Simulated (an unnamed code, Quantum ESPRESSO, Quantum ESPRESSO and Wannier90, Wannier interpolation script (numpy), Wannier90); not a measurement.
# free-standing triangular Re monolayer, spacing 3.069 A: intrinsic Hall effects

Wanted: a Wannier model of free-standing triangular Re monolayer, spacing 3.069 A with spin–orbit coupling, checked against the run, and its Hall response.

Main program and level: Quantum ESPRESSO and Wannier90; PBE, plane waves, spinors with spin–orbit coupling; Wannier interpolation.

### Step 1. Starting point

The cell holds 1 atom: 1 Re. Cell: a = 3.069 Å, b = 3.069 Å, c = 14.000 Å, α = 90.0°, β = 90.0°, γ = 120.0°. model lattice. Vacuum lies along c.

 

### Step 2. SCF on spinors

Anomalous and spin Hall currents need spin–orbit coupling here, so the states are spinors from the start. The run fixes the density and the energy scale for the windows of the Wannier step. With the coupling on, the direction of the moments lowers the symmetry and decides which components may be finite.

Starting order: parallel moments, majority spin along (0.00, 0.00, 1.00).

The input, scf.in:

```
&control
  calculation = 'scf', prefix = 'w', outdir = './tmp', pseudo_dir = './pseudo'
/
&system
  ibrav = 0, nat = 1, ntyp = 1
  ecutwfc = 61
  occupations = 'smearing', smearing = 'fd', degauss = 0.003675
  nbnd = 29
  noncolin = .true., lspinorb = .true.
  starting_magnetization(1) = 0.100, angle1(1) = 0.0000, angle2(1) = 0.0000
/
&electrons
  conv_thr = 1e-09, mixing_beta = 0.4, mixing_mode = 'plain', electron_maxstep = 100
/
CELL_PARAMETERS angstrom
 3.06900000 0.00000000 0.00000000
 -1.53450000 2.65783200 0.00000000
 0.00000000 0.00000000 14.00000000
ATOMIC_SPECIES
 Re 1.0 Re.upf
ATOMIC_POSITIONS crystal
 Re 0.00000000 0.00000000 0.50000000
K_POINTS automatic
 8 8 1 0 0 0
```

The run is started by

```sh
$ OMP_NUM_THREADS=1 mpirun -n 2 pw.x -nk 2 -in scf.in > scf.out
```

The log of the run:

```text
[excerpt: banner, timings and solver notes left out]
Program PWSCF v.7.5 starts
     bravais-lattice index     =            0
     lattice parameter (alat)  =       5.7996  a.u.
     unit-cell volume          =     770.6356 (a.u.)^3
     number of atoms/cell      =            1
     number of atomic types    =            1
     number of electrons       =        15.00
     number of Kohn-Sham states=           29
     kinetic-energy cutoff     =      61.0000  Ry
     charge density cutoff     =     244.0000  Ry
     scf convergence threshold =      1.0E-09
     mixing beta               =       0.4000
     number of iterations used =            8  plain     mixing
     Exchange-correlation= PBE
                           (   1   4   3   4   0   0   0)
     Noncollinear calculation with spin-orbit
     celldm(1)=   5.799569  celldm(2)=   0.000000  celldm(3)=   0.000000
     celldm(4)=   0.000000  celldm(5)=   0.000000  celldm(6)=   0.000000
     crystal axes: (cart. coord. in units of alat)
               a(1) = (   1.000000   0.000000   0.000000 )
               a(2) = (  -0.500000   0.866025   0.000000 )
               a(3) = (   0.000000   0.000000   4.561746 )
     reciprocal axes: (cart. coord. in units 2 pi/alat)
               b(1) = (  1.000000  0.577350 -0.000000 )
               b(2) = (  0.000000  1.154701  0.000000 )
               b(3) = (  0.000000 -0.000000  0.219214 )
     PseudoPot. # 1 for Re read from file:
     ./pseudo/Re.upf
     Pseudo is Norm-conserving + core correction, Zval = 15.0
     Generated using ONCVPSP code by D. R. Hamann
     atomic species   valence    mass     pseudopotential
     Re               15.00     1.00000     Re( 1.00)
     24 Sym. Ops., with inversion, found
   Cartesian axes
     site n.     atom                  positions (alat units)
         1        Re     tau(   1) = (   0.0000000   0.0000000   2.2808732  )
     number of k points=    10  Fermi-Dirac smearing, width (Ry)=  0.0037
                       cart. coord. in units 2pi/alat
        k(    1) = (   0.0000000   0.0000000   0.0000000), wk =   0.0156250
        k(    2) = (   0.0000000   0.1443376   0.0000000), wk =   0.0937500
        k(    3) = (   0.0000000   0.2886751   0.0000000), wk =   0.0937500
        k(    4) = (   0.0000000   0.4330127   0.0000000), wk =   0.0937500
        k(    5) = (   0.0000000  -0.5773503   0.0000000), wk =   0.0468750
        k(    6) = (   0.1250000   0.2165063   0.0000000), wk =   0.0937500
        k(    7) = (   0.1250000   0.3608439   0.0000000), wk =   0.1875000
        k(    8) = (   0.1250000   0.5051815   0.0000000), wk =   0.1875000
[... cut ...]
          k = 0.1250 0.3608 0.0000 (  6170 PWs)   bands (ev):
   -81.2926 -80.7115 -50.9083 -50.8533 -40.1721 -40.1569 -39.6000 -39.5272
    -4.3418  -3.8556  -2.8898  -2.8457  -2.4552  -2.2836  -1.8859  -1.1285
    -0.2237  -0.0815   0.5025   1.1067   3.2874   4.0798   5.6296   5.8318
     6.9110   7.1612   7.2341   7.4433   8.1868
          k = 0.1250 0.5052 0.0000 (  6197 PWs)   bands (ev):
   -81.2885 -80.7074 -50.9239 -50.8664 -40.2151 -40.1875 -39.6077 -39.5807
    -4.2942  -3.7765  -3.1938  -2.4927  -1.9345  -1.3680  -1.2384  -0.7241
    -0.2864   0.1158   2.0111   2.6066   4.7161   4.7516   5.4273   5.7278
     7.5213   7.7224   8.2894   8.5956   9.0557
          k = 0.2500 0.4330 0.0000 (  6205 PWs)   bands (ev):
   -81.2885 -80.7074 -50.9238 -50.8663 -40.2119 -40.1835 -39.6116 -39.5855
    -3.2582  -3.0084  -2.8562  -2.6914  -2.3846  -2.3380  -1.8325  -1.6348
    -0.6808   0.0787   2.2677   2.8918   4.8237   5.5156   5.9193   6.3426
     7.2482   7.4449   8.4044   8.4544   8.8318
          k = 0.2500 0.5774 0.0000 (  6217 PWs)   bands (ev):
   -81.2868 -80.7057 -50.9303 -50.8717 -40.2341 -40.1873 -39.6170 -39.6105
    -3.3195  -2.9482  -2.7746  -2.2786  -2.0696  -2.0429  -1.6772  -1.4729
    -1.0388   0.2361   3.3626   4.0528   4.3838   4.8697   6.0473   6.9061
     7.4391   7.6850   8.8104   9.0899   9.4443
     the Fermi energy is    -1.2008 ev
!    total energy              =    -173.59480612 Ry
     estimated scf accuracy    <          6.6E-10 Ry
     smearing contrib. (-TS)   =      -0.00147929 Ry
     internal energy E=F+TS    =    -173.59332683 Ry
     The total energy is F=E-TS. E is the sum of the following terms:
     one-electron contribution =    -371.98993371 Ry
     hartree contribution      =     182.09698373 Ry
     xc contribution           =     -34.23754725 Ry
     ewald contribution        =      50.53717040 Ry
     total magnetization       =     0.00    -0.00     1.65 Bohr mag/cell
     absolute magnetization    =     1.65 Bohr mag/cell
     convergence has been achieved in  13 iterations
     XML data file, charge density, pseudopotentials, collected wavefunctions
     Called by init_run:
     Called by electrons:
     Called by c_bands:
     Called by *egterg:
     Called by h_psi:
                                        0.00s GPU  (     302 calls)
     General routines
     Parallel routines
=------------------------------------------------------------------------------=
   JOB DONE.
=------------------------------------------------------------------------------=
=------------------------------------------------------------------------------=
   JOB DONE.
=------------------------------------------------------------------------------=
```

Wall time 39 s (2 MPI ranks of Arm Neoverse V2, shared host).

Numbers from this step:

```yaml
fermi_energy: -1.201 eV
magnetization: 0, 0, 1.65 μB
absolute_magnetization: 1.65 μB
```

Spin moment in the sphere by atom:

```csv
atom,x (μB),y (μB),z (μB),size
Re1,0.00,0.00,1.30,1.30
```

The run ends ferromagnetic, in the typed pattern.

### Step 3. States along a path

A path that lies mostly off the mesh serves as the test of the interpolation.

The input, bands.in:

```
&control
  calculation = 'bands', prefix = 'w', outdir = './tmp', pseudo_dir = './pseudo', verbosity = 'low'
/
&system
  ibrav = 0, nat = 1, ntyp = 1
  ecutwfc = 61
  occupations = 'smearing', smearing = 'fd', degauss = 0.003675
  nbnd = 29
  noncolin = .true., lspinorb = .true.
  starting_magnetization(1) = 0.100, angle1(1) = 0.0000, angle2(1) = 0.0000
/
&electrons
  conv_thr = 1e-09, mixing_beta = 0.4, mixing_mode = 'plain', electron_maxstep = 100, diago_full_acc = .true.
/
CELL_PARAMETERS angstrom
 3.06900000 0.00000000 0.00000000
 -1.53450000 2.65783200 0.00000000
 0.00000000 0.00000000 14.00000000
ATOMIC_SPECIES
 Re 1.0 Re.upf
ATOMIC_POSITIONS crystal
 Re 0.00000000 0.00000000 0.50000000
K_POINTS crystal_b
4
 0.00000000 0.00000000 0.00000000 10
 0.50000000 0.00000000 0.00000000 10
 0.33333333 0.33333334 0.00000000 10
 0.00000000 0.00000000 0.00000000 10
```

The run is started by

```sh
$ OMP_NUM_THREADS=1 mpirun -n 2 pw.x -nk 2 -in bands.in > bands.out
```

The log of the run:

```text
[excerpt: banner, timings and solver notes left out]
[banner, memory and clock lines left out]
     bravais-lattice index     =            0
     lattice parameter (alat)  =       5.7996  a.u.
     unit-cell volume          =     770.6356 (a.u.)^3
     number of atoms/cell      =            1
     number of atomic types    =            1
     number of electrons       =        15.00
     number of Kohn-Sham states=           29
     kinetic-energy cutoff     =      61.0000  Ry
     charge density cutoff     =     244.0000  Ry
     Exchange-correlation= PBE
[...]
-0.8066  -0.2736  -0.1338   0.2511   0.5711   1.0932   3.5002   3.6935
     4.4836   4.6718   5.1978   5.4527   7.9520
          k = 0.0000 0.0000 0.0000 (  6155 PWs)   bands (ev):
   -81.3050 -80.7239 -50.8616 -50.8144 -40.1297 -39.9811 -39.5738 -39.3585
    -6.8873  -6.4321  -3.1350  -2.4816  -1.8996  -1.7115  -1.5419  -1.0954
    -0.4002  -0.3907  -0.0844   0.2763   0.4024   0.8593   3.4333   3.6262
     4.3967   4.5803   5.1340   5.3902   7.8638
     XML data file, pseudopotentials, collected wavefunctions
                                        0.00s GPU  (     934 calls)
                                        0.00s GPU  (     934 calls)
```

Run time: 71 s. Hardware: 2 MPI ranks; 2.3 min of CPU time.

### Step 4. States on the Wannier mesh

This interface needs every point of a uniform mesh, without symmetry, and many empty states for the outer window.

The input, nscf.in:

```
&control
  calculation = 'nscf', prefix = 'w', outdir = './tmp', pseudo_dir = './pseudo', verbosity = 'low'
/
&system
  ibrav = 0, nat = 1, ntyp = 1
  ecutwfc = 61
  occupations = 'smearing', smearing = 'fd', degauss = 0.003675
  nbnd = 89
  noncolin = .true., lspinorb = .true.
  starting_magnetization(1) = 0.100, angle1(1) = 0.0000, angle2(1) = 0.0000
  nosym = .true., noinv = .true.
/
&electrons
  conv_thr = 1e-09, mixing_beta = 0.4, mixing_mode = 'plain', electron_maxstep = 100, diago_full_acc = .true.
/
CELL_PARAMETERS angstrom
 3.06900000 0.00000000 0.00000000
 -1.53450000 2.65783200 0.00000000
 0.00000000 0.00000000 14.00000000
ATOMIC_SPECIES
 Re 1.0 Re.upf
ATOMIC_POSITIONS crystal
 Re 0.00000000 0.00000000 0.50000000
K_POINTS crystal
25
 0.0000000000 0.0000000000 0.0000000000 0.04000000
 0.0000000000 0.2000000000 0.0000000000 0.04000000
 0.0000000000 0.4000000000 0.0000000000 0.04000000
 ... (the rest of the uniform mesh)
```

The run is started by

```sh
$ OMP_NUM_THREADS=1 mpirun -n 2 pw.x -nk 2 -in nscf.in > nscf.out
```

The log of the run:

```text
[excerpt: banner, timings and solver notes left out]
[banner, memory and clock lines left out]
     bravais-lattice index     =            0
     lattice parameter (alat)  =       5.7996  a.u.
     unit-cell volume          =     770.6356 (a.u.)^3
     number of atoms/cell      =            1
     number of atomic types    =            1
     number of electrons       =        15.00
     number of Kohn-Sham states=           89
     kinetic-energy cutoff     =      61.0000  Ry
     charge density cutoff     =     244.0000  Ry
[...]
18.7837  18.9113  18.9488  19.1624  19.2354  19.5759  19.6721  19.9924
    20.2726  20.6419  20.9684  21.5195  22.3323  22.5968  23.0111  23.1129
    23.3782  23.6054  23.7306  23.8438  24.0723  24.1407  24.8947  25.2299
    25.3167  25.5682  25.8999  26.0293  26.2694  26.5239  27.1325  27.3977
    27.8065
     the Fermi energy is    -1.1105 ev
     (compare with:    -1.2008 eV, computed in scf)
     XML data file, pseudopotentials, collected wavefunctions
                                        0.00s GPU  (     919 calls)
                                        0.00s GPU  (     919 calls)
```

Wall time 4.5 min (2 MPI ranks); 8.9 min of CPU time.

### Step 5. The interface to Wannier90

Overlaps between neighbouring points give spreads and the position operator; the spin matrices serve the spin current.

The input, pw2wan.in:

```
&inputpp
  outdir = './tmp', prefix = 'w', seedname = 'w'
  write_mmn = .true., write_amn = .true., write_spn = .true., spn_formatted = .true.
/
```

The run is started by

```sh
$ OMP_NUM_THREADS=1 mpirun -n 2 pw2wannier90.x -in pw2wan.in > pw2wannier90.out
```

The log of the run:

```text
[excerpt: banner, timings and solver notes left out]
[banner, memory and clock lines left out]
     Reading nscf_save data
     ./tmp/w.save/
     IMPORTANT: XC functional enforced from input :
     Exchange-correlation= PBE
                           (   1   4   3   4   0   0   0)
     Any further DFT definition will be discarded
     Please, verify this is what you really want
     Reading collected, re-writing distributed wavefunctions
      Spin CASE ( non-collinear )
  Wannier mode is: standalone
  -----------------
  *** Reading nnkp
  -----------------
[...]
0.000000    0.000000    2.280873  1  1  1    1.000000
[... cut ...]
  *** Compute  A projections
  Number of local k points =       25
  AMN calculated
  ---------------
  *** Compute  M
  ---------------
  Number of local k points =       25
  MMN calculated
  ------------------
  *** Compute  Spin
  ------------------
  Number of local k points =       25
  SPIN calculated
  *** Orbital terms are not computed
  *** SHC terms are not computed
  ----------------
  *** Write bands
  ----------------
  *** Plot info is not printed
  *** Parity info is not printed
  ------------
  *** Stop pp
  ------------
     Internal routines:
     Internal routines:
```

The job ended after 33 s (2 MPI ranks; 66 s of CPU time).

### Step 6. Wannier90

The subspace is chosen for smoothness across the zone with the frozen states kept; with no localisation steps the functions are the projections of the trial orbitals on that subspace.

The input, w.win:

```
num_wann = 18
num_bands = 81
exclude_bands = 1-8
dis_win_max = 26.43
dis_froz_max = 1.8
dis_num_iter = 100
dis_conv_tol = 1e-7
dis_mix_ratio = 0.8
num_iter = 0
conv_tol = 1e-6
conv_window = 4
num_print_cycles = 50
guiding_centres = true
spinors = true
spn_formatted = true
write_u_matrices = true
begin projections
f=0.000000,0.000000,0.500000:s;p;d
end projections
begin unit_cell_cart
ang
 3.06900000 0.00000000 0.00000000
 -1.53450000 2.65783200 0.00000000
 0.00000000 0.00000000 14.00000000
end unit_cell_cart
begin atoms_frac
Re 0.00000000 0.00000000 0.50000000
end atoms_frac
mp_grid = 5 5 1
begin kpoints
 0.0000000000 0.0000000000 0.0000000000
 0.0000000000 0.2000000000 0.0000000000
 0.0000000000 0.4000000000 0.0000000000
 ... (the rest of the uniform mesh)
end kpoints
```

The run is started by

```sh
$ OMP_NUM_THREADS=1 mpirun -n 2 wannier90.x w > wannier90.out
```

The log of the run:

```text
[excerpt: banners, tables of k-points and intermediate centres left out]
                                    SYSTEM
                                    ------
                              Lattice Vectors (Ang)
                    a_1     3.069000   0.000000   0.000000
                    a_2    -1.534500   2.657832   0.000000
                    a_3     0.000000   0.000000  14.000000
                   Unit Cell Volume:     114.19641  (Ang^3)
                        Reciprocal-Space Vectors (Ang^-1)
                    b_1     2.047307   1.182013  -0.000000
                    b_2     0.000000   2.364027   0.000000
                    b_3     0.000000  -0.000000   0.448799
 *----------------------------------------------------------------------------*
 |   Site       Fractional Coordinate          Cartesian Coordinate (Ang)     |
 +----------------------------------------------------------------------------+
 | re   1   0.00000   0.00000   0.50000   |    0.00000   0.00000   7.00000    |
 *----------------------------------------------------------------------------*
                                ------------
                                K-POINT GRID
                                ------------
             Grid size =  5 x  5 x  1      Total points =   25
 *---------------------------------- MAIN ------------------------------------*
 |  Number of Wannier Functions               :                18             |
 |  Number of Objective Wannier Functions     :                18             |
 |  Number of input Bloch states              :                81             |
 |  Output verbosity (1=low, 5=high)          :                 1             |
[... cut ...]
 |  Iter     Omega_I(i-1)      Omega_I(i)      Delta (frac.)    Time   |<-- DIS
 +---------------------------------------------------------------------+<-- DIS
[... further iterations ...]
             <<<      Delta < 1.000E-07  over  3 iterations     >>>
             <<< Disentanglement convergence criteria satisfied >>>
        Final Omega_I    19.39649936 (Ang^2)
 +----------------------------------------------------------------------------+
 Writing checkpoint file w.chk... done
 *------------------------------- WANNIERISE ---------------------------------*
[... further iterations ...]
 | Iter  Delta Spread     RMS Gradient      Spread (Ang^2)  |<-- CONV
 +--------------------------------------------------------------------+<-- CONV
 Initial State
      0     0.322E+02     0.0000000000       32.2336893062  <-- CONV
 Final State
  WF centre and spread    1  ( -0.000000, -0.000000,  7.000000 )     2.22714062
  WF centre and spread    2  ( -0.000000,  0.000000,  7.000000 )     2.25433804
  WF centre and spread    3  (  0.000000,  0.000000,  7.000000 )     3.16561237
  WF centre and spread    4  ( -0.000000,  0.000000,  7.000000 )     2.64536485
  WF centre and spread    5  ( -0.000000, -0.000000,  7.000000 )     2.64708818
  WF centre and spread    6  (  0.000000, -0.000000,  7.000000 )     2.68919667
  WF centre and spread    7  (  0.000000, -0.000000,  7.000000 )     2.64710345
  WF centre and spread    8  (  0.000000, -0.000000,  7.000000 )     2.68920315
  WF centre and spread    9  ( -0.000000, -0.000000,  7.000000 )     1.14216608
  WF centre and spread   10  (  0.000000, -0.000000,  7.000000 )     1.23985004
  WF centre and spread   11  (  0.000000,  0.000000,  7.000000 )     1.19369416
  WF centre and spread   12  (  0.000000,  0.000000,  7.000000 )     1.22542293
  WF centre and spread   13  ( -0.000000, -0.000000,  7.000000 )     1.19369423
  WF centre and spread   14  ( -0.000000,  0.000000,  7.000000 )     1.22542300
  WF centre and spread   15  ( -0.000000,  0.000000,  7.000000 )     1.00731560
  WF centre and spread   16  (  0.000000,  0.000000,  7.000000 )     1.01688017
  WF centre and spread   17  (  0.000000, -0.000000,  7.000000 )     1.00731560
  WF centre and spread   18  ( -0.000000, -0.000000,  7.000000 )     1.01688018
  Sum of centres and spreads (  0.000000, -0.000000,126.000000 )    32.23368931
         Spreads (Ang^2)       Omega I      =    19.396499362
        ================       Omega D      =     0.000568345
                               Omega OD     =    12.836621600
    Final Spread (Ang^2)       Omega Total  =    32.233689306
 Writing checkpoint file w.chk... done
 *---------------------------------------------------------------------------*
 |                               PLOTTING                                    |
 *---------------------------------------------------------------------------*
 All done: wannier90 exiting
```

Numbers from this step:

```
gauge-invariant spread : 19.40 Å²
diagonal spread        : 5.68e-4 Å²
off-diagonal spread    : 12.84 Å²
total spread           : 32.23 Å²
```

(Part 1 of 3 ends here.)

[Logs and program files are shortened in this print: banners, set-up blocks, solver, clock and traceback lines can be left out without a mark of their own.]

[Logs are printed without paths, hosts, clocks, repeated set-up lines and the standing remarks that a program may print on its own settings, such as how far it seeks lower states.]

[Hosts, paths, dates, database ids (printed as entryN), source tags and the programs' standing remarks are cut or masked in the printed files.]

[Where a cell is said to come from a database of computed structures, the database is the Materials Project.]

[Lattice constants of own cells that a recipe calls measured were typed without a cited source.]
